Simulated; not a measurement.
# Tl2S (model cell, started as cuprite): following an unstable mode, part 3 of 3

Aim: this structure of Tl2S (model cell, started as cuprite) is to be tested for unstable modes, and one is followed downhill.

DFT PBEsol, scalar-relativistic, plane waves, PAW.

So far. Step 5 (Energy along the mode, all amplitudes (two of the runs …): The lowest of the steps tried is the last one, at 0.6 Å, 38.8 meV/atom below the parent; the bottom of the well need not coincide with a step. Step 7 (The new phase in its own primitive cell): The largest force component left is 0.80 meV/Å and the pressure is -0.005 GPa, within the tolerances set. The cell now holds 35.48 Å³/atom. The relaxed cell has a = 6.529, c = 4.994 Å (conventional setting).

The structure was built from a prototype and need not be the compound's stable phase.

## 8. Modes of the new phase, k-mesh 6×6×8

A relaxed structure may still be a saddle point, so its zone-centre modes are computed. No field response is asked, since the mesh shows no gap.

input.yaml

```yaml
crystal:
  lattice:
    - [6.5286845945, 0.0, 0.0]
    - [0.0, 6.5286845945, 0.0]
    - [0.0, 0.0, 4.9940893418]
  atoms:
    - { symbol: S, position: [0.0, 0.0, 0.5] }
    - { symbol: S, position: [0.5, 0.5, 0.0] }
    - { symbol: Tl, position: [0.18657671, 0.18657671, 0.0] }
    - { symbol: Tl, position: [0.68657671, 0.31342329, 0.5] }
    - { symbol: Tl, position: [0.31342329, 0.68657671, 0.5] }
    - { symbol: Tl, position: [0.81342329, 0.81342329, 0.0] }
kpoints:
  mp_grid: { grid: [6, 6, 8] }
hamiltonian:
  xc: pbesol
scf:
  occupations: { method: methfessel_paxton, width: 0.2 }
output:
  eigenvalues: true
phonons:
  method: dfpt
```

The run is started by

```
> dft run input.yaml --threads 8 --pin off --max-ram 14336MiB --backend cpu --events-out ev --progress --plain --runs-dir out
```

Numbers of over 12 decimals in the logs are rounded to 6 here.

The program printed:

```text
zone centre: on kpoints.mp_grid the ground state, and the responses unless they are solved on pairs of k-points, stand on 100 of the mesh's 288 k-points, reduced under 2 symmetry operations, with k and −k counted as one. Each operation leaves every solved displacement unchanged or reverses it
[...]
Crystal: 6 atoms, lattice volume = 212.867 Å³
Basis set: ecut = 420 eV, 4165 PW (Γ), exchange–correlation on 96×96×72 points (8 copies of the dense FFT grid, shifted against one another)
Bands: 39, of which v1, the nominal top of the filled ones, is band 32 counted from 1 (31 counted from 0)
Symmetry: 16 space group operations
k-points: 100 of 288 (irreducible under 2 space group operations, time reversal used)
[...]
SCF iter   1: F=—  HF=-46952.467152 eV  |F-HF|=—  |Δ(HF+E_count)|=         —  Δρ=4.25e-3  dr2=6.99e-2  ethr=1.77e-3  ⟨swp⟩=5.6  Hψ=13872  notcnv=0
[...]
SCF iter   9: F=-46952.456955 eV  HF=-46952.456955 eV  |F-HF|=2.18e-11  |Δ(HF+E_count)|=  3.06e-10  S|Δr|=    0.00e0  Δρ=3.59e-8  dr2=2.55e-12  ethr=1.00e-12  ⟨swp⟩=8.6  Hψ=21678  notcnv=0
SCF 1 converged in 9 iterations: F = -46952.456955 eV  dr2 = 2.55e-12
[...]
DFPT response loops at Γ: preconditioner auto → Kerker (q_TF=auto, 2.233 Å⁻¹) (partly filled bands, converged f_vac=0.067); β = 1.00, the filter's whole step (`scf.mixing.beta` (0.50) is not read by the response loops under this deck's `scf.mixing.preconditioner`; to damp them name `kerker` or `kerker_dos`, under which they read `scf.mixing.beta`, and type it under 1.00, their step now; both keys bind the ground state too); Broyden in place of MSR1
SCF converged after 9 iterations
[...]
Free energy (F): -46952.456955 eV
[...]
Internal energy: -46952.464729 eV  (E = F + TS)
E sigma→0 (E₀):  -46952.458899 eV
Entropy (-TS):   0.007774 eV (1.296 meV/atom)
Fermi energy:    5.636064 eV
[...]
--- Band table (eV; the first three rows and the last of 100) ---
  k-point 0: bands = [... 28 lower, 3.2059, 3.5481, 4.9256, 5.6866, 5.6866, 6.7693, 7.3803, 8.4159, ... 3 higher]
  k-point 1: bands = [... 28 lower, 3.2188, 3.6353, 5.0327, 5.3586, 5.3586, 6.9361, 7.6122, 7.9319, ... 3 higher]
  k-point 2: bands = [... 28 lower, 3.7196, 3.8699, 4.7794, 4.7794, 5.3506, 7.3831, 7.5826, 7.5826, ... 3 higher]
  k-point 99: bands = [... 28 lower, 4.4242, 4.4242, 4.5404, 4.5404, 6.4141, 6.4141, 7.7357, 7.7357, ... 3 higher]
--- Phonons (Γ-DFPT): 4 representative perturbations + reference, on 100 of 288 k-points (Σ response iterations 12) ---
  k mesh reduced under 2 symmetry operations, with k and −k counted as one. Each operation leaves every solved displacement unchanged or reverses it
  ASR residual: 5.268e-5 → 0.000e0 eV/Å²; symmetrization residual: 1.498e-5 eV/Å²
  ASR residual per site (eV/Å²): 4.67e-5 4.67e-5 5.27e-5 5.27e-5 5.27e-5 5.27e-5
[...]
non-analytic LO–TO correction: not included (Born effective charges unavailable; polar crystals: no LO–TO splitting at Γ)
```

It took 99 s on 8 threads of Arm Neoverse N1, shared host; peak memory 2.8 GiB.

Numbers from this step:

```yaml
sum_rule_residual_before_enforcement: 5.27e-5 eV/Å²
point_group: 4/mmm
highest_optical_mode_at_the_zone_centre_no_lo_to_term: 162.8 cm⁻¹
lowest_optical_zone_centre_mode: -111.6 cm⁻¹
```

Patterns of degenerate modes are one choice out of their space. The modes at Γ (shares of kinetic energy by element, %) (negative means imaginary):

| mode | frequency (cm⁻¹) | symmetry | S % | Tl % |
| --- | --- | --- | --- | --- |
| 1 | -111.6 | B1u | 90 | 10 |
| 2 | -65.7 | Eu | 38 | 62 |
| 3 | -65.7 | Eu | 38 | 62 |
| 4 | -40.1 | A2g | 0 | 100 |
| 5 | -36.4 | B1g | 0 | 100 |
| 6 | 0.0 | acoustic | 7 | 93 |
| 7 | 0.0 | acoustic | 7 | 93 |
| 8 | 0.0 | acoustic | 7 | 93 |
| 9 | 45.8 | Eg | 0 | 100 |
| 10 | 45.8 | Eg | 0 | 100 |
| 11 | 65.6 | A1g | 0 | 100 |
| 12 | 69.2 | B1u | 10 | 90 |
| 13 | 84.1 | B2g | 0 | 100 |
| 14 | 91.7 | Eu | 57 | 43 |
| 15 | 91.7 | Eu | 57 | 43 |
| 16 | 132.5 | Eu | 98 | 2 |
| 17 | 132.5 | Eu | 98 | 2 |
| 18 | 162.8 | A2u | 93 | 7 |

Displacements in mode 1 (-111.6 cm⁻¹), the largest set to 1:
```
S1   0.00  0.00  1.00
S2   0.00  0.00 -1.00
Tl3  0.00  0.00  0.10
Tl4  0.00  0.00 -0.10
Tl5  0.00  0.00 -0.10
Tl6  0.00  0.00  0.10
```

Displacements in mode 16 (132.5 cm⁻¹), the largest set to 1:
```
S1   0.01 -0.97  0.00
S2   0.25  1.00  0.00
Tl3 -0.01 -0.04  0.00
Tl4 -0.01  0.04  0.00
Tl5 -0.01  0.04  0.00
Tl6 -0.01 -0.04  0.00
```

Before it was imposed, the acoustic sum rule was missed by 5.3e-5 eV/Å². Small misses are needed for a sound result but don't prove that mesh and cutoff are converged. The lowest optical mode is imaginary, 111.6i cm⁻¹, so the energy falls along it.

## 9. Summary of results

```
unstable mode of the parent                                                      : q = (0, 0, 0), 147i cm⁻¹
depth at the lowest point sampled                                                : 38.8 meV/atom
largest atomic shift at that point                                               : 0.6 Å
space group reached (within 0.01 Å)                                              : P4_2/mnm
energy gained over the parent (first relaxation, on the mesh of the frozen mode) : 307 meV/atom
volume per atom, phase reached                                                   : 35.5 Å³
lowest optical zone-centre mode, phase reached                                   : -112 cm⁻¹
highest optical mode at the zone centre (no LO-TO term), phase reached           : 163 cm⁻¹
```

**Reading.** Along this mode the structure falls into P4_2/mnm, 307 meV/atom below the parent. At the parent's cell the well is 38.81 meV/atom deep on the steps tried, with its lowest point at a shift of 0.6 Å. That is the last step tried, so the steps alone don't bracket the bottom of the well. Relaxing atoms and cell changes the gain by +268.54 meV/atom against the lowest step (energies at zero smearing). Most of the total comes from this relaxation. The new phase still has an imaginary mode at the zone centre of its cell, so it is a saddle point on the way to a lower structure. Of the 5 patterns followed to their end from this parent, this one ends 211 meV/atom above the lowest, P4/nmm. Each path keeps the symmetry of its pattern, so a lower phase may lie along a pattern not tried. With no gap, or one that is small against the smearing, the frequencies hang on the k mesh and the smearing, most of all near Kohn anomalies. Spin-orbit coupling is left out, which can matter for the heavy elements here. The starting cell was built on a prototype and not taken from a measurement, so the phase need not exist.

[Logs are printed without paths, hosts, clocks, repeated set-up lines and the standing remarks that a program may print on its own settings, such as how far it seeks lower states.]

[Hosts, paths, dates, database ids (printed as entryN), source tags and the programs' standing remarks are cut or masked in the printed files.]
